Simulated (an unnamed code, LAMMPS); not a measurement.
# Site preference of a vacancy of Ge in amorphous Ge (61 atoms), part 2 of 4

Aim: make a vacancy of Ge at several sites of amorphous Ge (61 atoms), relax each, and compare their energies.

unnamed code; Kohn-Sham DFT, revPBE, PAW (set soft_1), plane waves; PAW set soft_1.

The cell: 61 Ge. The quench rate of 5 K/ps is orders of magnitude faster than experiment. The network of bonds at the start is that of the classical potential that made the cell. Sampling is at Γ alone, for a cell whose shortest periodic width is 11 Å.

So far. Step 2 (Single point at the start): The r.m.s. force at the start is 0.26 eV/Å. Step 3 (Relaxation): The relaxation converged after 26 steps, 2.96 eV below its start, with a largest force component of 0.033 eV/Å.

## Step 4: Single point at the relaxed geometry

One more single point at the end of the walk gives the fuller output and checks the residual forces.

input.yaml

```yaml
crystal:
  lattice:
    - [10.8974, 0.0, 0.0]
    - [0.0, 10.8974, 0.0]
    - [0.0, 0.0, 10.8974]
  atoms:
    - { symbol: Ge, position: [0.45434, 0.24373, 0.12091] }
    - { symbol: Ge, position: [0.63363, 0.69136, 0.81736] }
    - { symbol: Ge, position: [0.40018, 0.95352, 0.37049] }
    - { symbol: Ge, position: [0.98555, 0.23369, 0.82926] }
    - { symbol: Ge, position: [0.65737, 0.27173, 0.21944] }
    - { symbol: Ge, position: [0.93026, 0.61564, 0.75444] }
    [... 49 atom lines left out ...]
    - { symbol: Ge, position: [0.14994, 0.48088, 0.20903] }
    - { symbol: Ge, position: [0.93911, 0.19973, 0.27587] }
    - { symbol: Ge, position: [0.14124, 0.25498, 0.16128] }
    - { symbol: Ge, position: [0.12994, 0.79648, 0.92588] }
    - { symbol: Ge, position: [0.90548, 0.0151, 0.84135] }
    - { symbol: Ge, position: [0.02367, 0.3254, 0.62156] }
kpoints:
  mp_grid: { grid: [1, 1, 1] }
hamiltonian:
  xc: revpbe
  pseudopotentials: { kind: paw, paw: { folder: soft_1 } }
scf:
  occupations: { method: fermi_dirac, width: 0.05 }
output:
  forces: true
  stress: true
  populations: true
  dos:
    method: { smearing: { sigma: 0.08 } }
    de: 0.1
    projected: { site_lists: { Ge: [Ge] } }
  eigenvalues: true
  write_density: true
  write_potential: true
  volumetric_format: npy
```

Run with:

```bash
$ dft run input.yaml --threads 4 --pin off --max-ram 8192MiB --backend cpu --events-out ev --progress --plain --runs-dir out
```

The program printed:

```text
[...]
Crystal: 61 atoms, lattice volume = 1294.103 Å³
Basis set: ecut = 420 eV, 25341 PW (Γ), exchange–correlation on 150×150×150 points (8 copies of the dense FFT grid, shifted against one another)
Bands: 513, of which v1, the nominal top of the filled ones, is band 427 counted from 1 (426 counted from 0)
Symmetry: 1 space group operations
[...]
k-points: 1
[...]
SCF iter   1: F=—  HF=-262225.243832 eV  |F-HF|=—  |Δ(HF+E_count)|=         —  Δρ=3.03e-2  dr2=1.16e1  ethr=3.10e-3  ⟨swp⟩=6.0  Hψ=1843  notcnv=0
[...]
SCF iter  11: F=-262224.563025 eV  HF=-262224.563025 eV  |F-HF|=9.14e-9  |Δ(HF+E_count)|=   9.17e-8  Δρ=1.01e-6  dr2=1.43e-8  ethr=1.17e-11  ⟨swp⟩=13.0  Hψ=3705  notcnv=0
SCF 1 converged in 11 iterations: F = -262224.563025 eV  dr2 = 1.43e-8
[...]
SCF converged after 11 iterations
Free energy (F): -262224.563025 eV
[...]
Internal energy: -262224.516150 eV  (E = F + TS)
E sigma→0 (E₀):  -262224.539588 eV
Entropy (-TS):   -0.046875 eV (-0.768 meV/atom)
Fermi energy:    9.309276 eV
[...]
--- Forces (eV/Å), atoms counted from 1 ---
  atom   1  Ge     0.00212963     0.00873269    -0.00712597
  atom   2  Ge    -0.00145545     0.00514206     0.00760543
  atom   3  Ge    -0.00030817    -0.00280040     0.00560175
  atom   4  Ge    -0.01124755     0.00212586    -0.00753878
  atom   5  Ge    -0.02183229     0.01923431    -0.00375270
  atom   6  Ge     0.00714830     0.00555903     0.00181107
  atom   7  Ge     0.01050079     0.00992248     0.00271723
  atom   8  Ge     0.00336432     0.00566084     0.00838539
  atom   9  Ge    -0.00093446    -0.00289565    -0.01013368
  atom  10  Ge     0.00550742     0.00062026    -0.00571374
  atom  11  Ge    -0.01792334     0.01019681     0.00736517
  atom  12  Ge     0.01276469     0.01101046     0.00268022
  atom  13  Ge     0.00884303    -0.01534240    -0.01657655
  atom  14  Ge     0.00472758     0.00890375     0.00984426
[...]
atom  60  Ge    -0.00695632     0.00684209    -0.00461658
  atom  61  Ge     0.01406812    -0.00509995    -0.00005009
  max |Σ_I F_I| component: 1.33e-5 eV/Å
--- Stress (GPa, compression-positive) ---
        6.933919       0.353736       0.350056
        0.353736       6.921650       0.864678
        0.350056       0.864678       6.459911
  P = ⅓ Tr σ = 6.7718 GPa (67.718 kbar)
--- Band table (eV) ---
[...]
--- Löwdin populations: 61 sites ---
  site symbol       q [e]
     0     Ge     14.0523
     1     Ge     13.9542
     2     Ge     13.9595
[...]
60     Ge     13.9407
  spilling = 0.002381 (of n_electrons = 854.000000)
```

Run time: 37 s. Hardware: 4 threads of Arm Neoverse V2, shared host; peak memory 1.9 GiB; 2.4 min of CPU time.

Read from the output:

| Property | Result |
| --- | --- |
| free energy | -262224.5630 eV |
| free energy per atom | -4298.7633 eV/atom |
| SCF cycles | 11 |
| pressure | 6.772 GPa |
| r.m.s. force component | 0.00899 eV/Å |
| longest force | 0.03421 eV/Å |
| Fermi energy | 9.309 eV |
| gap (highest filled to lowest empty level) | 0.3154 eV |
| levels partly filled by over 2 per cent | 2 |
| spilling of the projection | 0.002381 |

The mean of these charges, 0.033 e, is only the charge that the projection spills.

Löwdin charges by element and coordination (they lack the spilled electrons, 0.033 e an atom on average):

| element | coordination | atoms | mean charge (e) | spread | least | most |
| --- | --- | --- | --- | --- | --- | --- |
| Ge | all | 61 | 0.0333 | 0.0315 | -0.0523 | 0.123 |
| Ge | 3 | 1 | 0.123 | 0 | 0.123 | 0.123 |
| Ge | 4 | 53 | 0.0335 | 0.0298 | -0.0523 | 0.101 |
| Ge | 5 | 7 | 0.0196 | 0.0251 | -0.0194 | 0.0623 |

States in the cell by windows of 1 eV, zero at the Fermi level; the larger projections on atomic orbitals stand beside the total:

| from (eV) | to (eV) | total | Ge p | Ge s |
| --- | --- | --- | --- | --- |
| -10 | -9 | 15.0 | 4.5 | 10.4 |
| -9 | -8 | 14.9 | 4.4 | 10.4 |
| -8 | -7 | 19.4 | 6.8 | 12.6 |
| -7 | -6 | 16.9 | 7.1 | 9.7 |
| -6 | -5 | 13.7 | 7.3 | 6.3 |
| -5 | -4 | 15.2 | 13.0 | 2.1 |
| -4 | -3 | 28.4 | 26.0 | 2.2 |
| -3 | -2 | 23.1 | 19.9 | 2.9 |
| -2 | -1 | 37.8 | 33.9 | 3.3 |
| -1 | 0 | 21.5 | 18.2 | 2.8 |
| 0 | 1 | 18.8 | 14.3 | 3.7 |
| 1 | 2 | 28.2 | 20.4 | 5.6 |
| 2 | 3 | 32.6 | 24.1 | 4.9 |
| 3 | 4 | 30.4 | 22.5 | 3.6 |
| 4 | 5 | 37.9 | 27.5 | 3.6 |

The curve was stored every 0.100 eV, coarse against its broadening of 0.08 eV, so these counts are rough.

Between -25 and -10 eV lie 648 more states.

The levels nearest the highest filled one (over half full), pooled over k-points and spins:

| level less the highest filled one (eV) | occupation |
| --- | --- |
| -0.493 | 2 |
| -0.406 | 2 |
| -0.332 | 2 |
| -0.262 | 2.00 |
| -0.129 | 1.99 |
| 0 | 1.90 |
| 0.315 | 0.069 |
| 0.350 | 0.035 |
| 0.527 | 0.001 |
| 0.574 | 0 |
| 0.591 | 0 |
| 0.810 | 0 |

Valence density in the bc plane at fractional x = 0.666, with atoms of Ge within 0.2 Å of it. It is the smooth field of the valence electrons, not physical close to the nuclei.

Ten steps, logarithmic in the rise over the least value, from '0' (0 e/Å³) to '9' (30 e/Å³), each cell a mean:
```
1110000000112110000001343110011
3431000001257521000011111000011
7972100001379831000112211000013
7862110001246521001246521000013
3321110000111111111257631101112
1100000000000111111123321111111
0000000000000112221111111122211
0000000000000012221000000122211
0000000000000011111000000112110
0000000100000001111100000011110
0000000000000001122110000011100
0001111000000001122211111000000
0012321000000001122112222100000
0137852100000011111112564210000
1248962100000122211012453211111
1124532110001378521001121112332
1111111121111499721000001112442
1000012476311255311000000011221
0000012798421111110000000001111
1000012476310000000000000000111
2110001121100000000001111001122
3210000000000000000011343211245
3110000000000000000012698421234
1110000000000000000012798411112
```
Columns run along b (10.9 Å), rows up along c (10.9 Å). Atoms in or near the plane, at fractional coordinates: Ge at (0.27, 0.22), Ge at (0.04, 0.87), Ge at (0.13, 0.40), Ge at (0.48, 0.31), Ge at (0.40, 0.89), Ge at (0.75, 0.03).

Electrostatic potential energy in the bc plane at fractional x = 0.666, with atoms of Ge within 0.2 Å of it. With pseudopotentials it is smooth inside the atoms' cores, unlike the true potential.

Ten even steps from '0' (-13 eV) to '9' (12 eV), each cell a mean:
```
6678999998743468999985101379987
1015899997200016999987667899974
0101799996101105898742358999860
0101788887300026897300016899860
1125888888754467887200015888774
7778998899998875567520147764467
8999999999999841136776788731147
9999999999999852137899999742258
9999999888999976568899999876678
9999988888999998766789999987789
9999988899999997422479999987789
9987788999999997300368777888899
9852136899999998633565213689999
8500102799999988777862000378999
7401101799998522368872000477567
7620014788985000037986434662003
6876566534674011017999888861001
7999873000156100048999999973114
8999971011047755688999999987667
8899973000168999998899999999877
3689987534689999998888777888521
0478999989999999999885101476200
0489999999999999999971011056300
5789999999988899999971011057643
```
Columns run along b (10.9 Å; values clipped at the 3rd and 97th percentile), rows up along c (10.9 Å). Atoms in or near the plane, at fractional coordinates: Ge at (0.27, 0.22), Ge at (0.04, 0.87), Ge at (0.13, 0.40), Ge at (0.48, 0.31), Ge at (0.40, 0.89), Ge at (0.75, 0.03).

The highest filled and lowest empty levels lie 0.315 eV apart (at Γ alone), but 2 levels are partly filled, by over 2 %, under the smearing. Löwdin charges run from -0.05 to +0.12 e, about a mean that is the spilled charge alone. Within 0.4 eV of the Fermi level the largest share is Ge p (82 % of the projected weight).

## Step 5: Vacancy of Ge, site Ge52

The site has 3 bonded neighbours (Ge3) at 2.64 Å on average, by cutoffs that count no bonds between two metal atoms or like ions. The change is made in the relaxed cell and the atoms are relaxed again.

input.yaml, the sections that differ from step 4:

```yaml
crystal:
  lattice:
    - [10.8974, 0.0, 0.0]
    - [0.0, 10.8974, 0.0]
    - [0.0, 0.0, 10.8974]
  atoms:
    [... atom lines 1 to 48 left out ...]
    - { symbol: Ge, position: [0.66587, 0.7543, 0.03162] }
    - { symbol: Ge, position: [0.26992, 0.46062, 0.86839] }
    - { symbol: Ge, position: [0.5515, 0.21298, 0.80341] }
    - { symbol: Ge, position: [0.1771, 0.1765, 0.54296] }
    - { symbol: Ge, position: [0.80434, 0.12079, 0.10353] }
    - { symbol: Ge, position: [0.2454, 0.02602, 0.69687] }
    - { symbol: Ge, position: [0.14994, 0.48088, 0.20903] }
    [... atom lines 56 to 60 left out ...]
output:
  forces: true
  eigenvalues: true
relax:
  f_tol: 0.05
  max_steps: 90
# kpoints, hamiltonian, scf: as in step 4
```

The program printed:

```text
[...]
Crystal: 60 atoms, lattice volume = 1294.103 Å³
Basis set: ecut = 420 eV, 25341 PW (Γ), exchange–correlation on 150×150×150 points (8 copies of the dense FFT grid, shifted against one another)
Bands: 504, of which v1, the nominal top of the filled ones, is band 420 counted from 1 (419 counted from 0)
Symmetry: 1 space group operations
[...]
k-points: 1
[...]
SCF iter   1: F=—  HF=-257926.091703 eV  |F-HF|=—  |Δ(HF+E_count)|=         —  Δρ=3.04e-2  dr2=1.22e1  ethr=3.10e-3  ⟨swp⟩=6.0  Hψ=1802  notcnv=0
[...]
SCF iter   7: F=—  HF=-257925.334698 eV  |F-HF|=—  |Δ(HF+E_count)|=   1.10e-4  Δρ=3.90e-5  dr2=3.32e-5  ethr=4.33e-8  ⟨swp⟩=2.0  Hψ=558  notcnv=0  defer=65
SCF iter   8: F=-257925.334727 eV  HF=-257925.334725 eV  |F-HF|=1.45e-6  |Δ(HF+E_count)|=   2.77e-5  Δρ=1.29e-5  dr2=4.29e-6  ethr=3.95e-9  ⟨swp⟩=9.0  Hψ=2232  notcnv=0
SCF 1 converged in 8 iterations: F = -257925.334727 eV  dr2 = 4.29e-6
[...]
relax step   1: F+E_penalty+E_count = -257925.33472685 eV  Δ(F+E_penalty+E_count) = +0.000e0 eV  max|allowed force component| = 7.689e-1 eV/Å  Δτ_max = 0.0000 Å  (8 SCF iters, dr2 threshold 6.25e-5 eV, accepted)
[...]
relax step   2: F+E_penalty+E_count = -257925.73835055 eV  Δ(F+E_penalty+E_count) = -4.036e-1 eV  max|allowed force component| = 3.152e-1 eV/Å  Δτ_max = 0.1949 Å  (6 SCF iters, dr2 threshold 3.70e-5 eV, accepted)
[...]
relax step   3: F+E_penalty+E_count = -257925.84781453 eV  Δ(F+E_penalty+E_count) = -1.095e-1 eV  max|allowed force component| = 1.642e-1 eV/Å  Δτ_max = 0.1006 Å  (6 SCF iters, dr2 threshold 6.21e-6 eV, accepted)
relax step   4: F+E_penalty+E_count = -257925.91792670 eV  Δ(F+E_penalty+E_count) = -7.011e-2 eV  max|allowed force component| = 1.131e-1 eV/Å  Δτ_max = 0.1013 Å  (7 SCF iters, dr2 threshold 4.53e-6 eV, accepted)
relax step   5: F+E_penalty+E_count = -257925.95673055 eV  Δ(F+E_penalty+E_count) = -3.880e-2 eV  max|allowed force component| = 8.742e-2 eV/Å  Δτ_max = 0.0805 Å  (7 SCF iters, dr2 threshold 3.47e-6 eV, accepted)
relax step   6: F+E_penalty+E_count = -257925.98686164 eV  Δ(F+E_penalty+E_count) = -3.013e-2 eV  max|allowed force component| = 8.857e-2 eV/Å  Δτ_max = 0.1091 Å  (7 SCF iters, dr2 threshold 3.62e-6 eV, accepted)
relax step   7: F+E_penalty+E_count = -257926.00539508 eV  Δ(F+E_penalty+E_count) = -1.853e-2 eV  max|allowed force component| = 5.719e-2 eV/Å  Δτ_max = 0.0586 Å  (6 SCF iters, dr2 threshold 4.69e-6 eV, accepted)
[...]
relax step   8: F+E_penalty+E_count = -257926.01360230 eV  Δ(F+E_penalty+E_count) = -8.207e-3 eV  max|allowed force component| = 3.545e-2 eV/Å  Δτ_max = 0.0400 Å  (7 SCF iters, accepted)
SCF converged after 7 iterations
Free energy (F): -257926.013602 eV
[...]
Internal energy: -257925.952705 eV  (E = F + TS)
E sigma→0 (E₀):  -257925.983153 eV
Entropy (-TS):   -0.060898 eV (-1.015 meV/atom)
Fermi energy:    9.049966 eV
[...]
Σ components = -257926.013602   (vs F -257926.013602, Δ=0.00e0)
--- Forces (eV/Å), atoms counted from 1 ---
  atom   1  Ge     0.00281986    -0.01621674     0.00033552
  atom   2  Ge    -0.01139455     0.01112608    -0.02834684
  atom   3  Ge    -0.00446964    -0.00937937    -0.01467540
  atom   4  Ge     0.00223904    -0.00465317    -0.00184793
[...]
atom  60  Ge    -0.00096430    -0.01825364    -0.00472412
  max |Σ_I F_I| component: 4.42e-5 eV/Å
--- Band table (eV) ---
[...]
--- Relaxed structure (8 steps of the walk, 8 accepted, 0 SCFs on fresh bases) ---
  F+E_penalty+E_count = -257926.01360230 eV   max|allowed force component| = 3.545e-2 eV/Å
  atoms:
    - { symbol: Ge, position: [0.452674, 0.235244, 0.125748] }
    - { symbol: Ge, position: [0.642025, 0.672285, 0.829945] }
    - { symbol: Ge, position: [0.387802, 0.976408, 0.369261] }
    - { symbol: Ge, position: [0.974987, 0.231354, 0.823387] }
[...]
- { symbol: Ge, position: [0.024404, 0.334018, 0.624475] }
```

Elapsed: 2.9 min, on 4 threads; peak memory 1.9 GiB.

The relaxation converged after 8 steps, 0.679 eV below its start, with a largest force component of 0.035 eV/Å.

The surroundings of the place of the removed atom, after relaxation, nearest first, numbered as they follow in the input and with coordinates relative to it.

| atom | x | y | z | distance (Å) | bonds |
| --- | --- | --- | --- | --- | --- |
| Ge39 | -0.80 | -0.81 | 2.00 | 2.30 | 4 |
| Ge7 | 1.23 | 1.84 | -1.51 | 2.67 | 4 |
| Ge29 | 2.63 | 0.59 | 0.15 | 2.70 | 4 |
| Ge1 | 0.17 | -1.95 | -1.88 | 2.71 | 4 |
| Ge37 | -1.40 | -2.35 | 0.11 | 2.73 | 5 |
| Ge8 | -1.07 | 2.57 | -0.94 | 2.94 | 4 |
| Ge5 | 2.31 | -1.66 | -0.76 | 2.94 | 4 |
| Ge55 | -2.91 | 0.77 | -1.04 | 3.18 | 4 |
| Ge48 | 0.26 | 0.22 | -3.18 | 3.20 | 4 |
| Ge36 | 1.88 | 1.78 | 2.29 | 3.45 | 4 |

The largest move is 0.41 Å, by Ge9.

(Part 2 of 4 ends here.)

[Long decimals in the printed logs are rounded to 6 places.]

[Logs are printed without paths, hosts, clocks, repeated set-up lines and the standing remarks that a program may print on its own settings, such as how far it seeks lower states.]

[Hosts, paths, dates, database ids (printed as entryN), source tags and the programs' standing remarks are cut or masked in the printed files.]
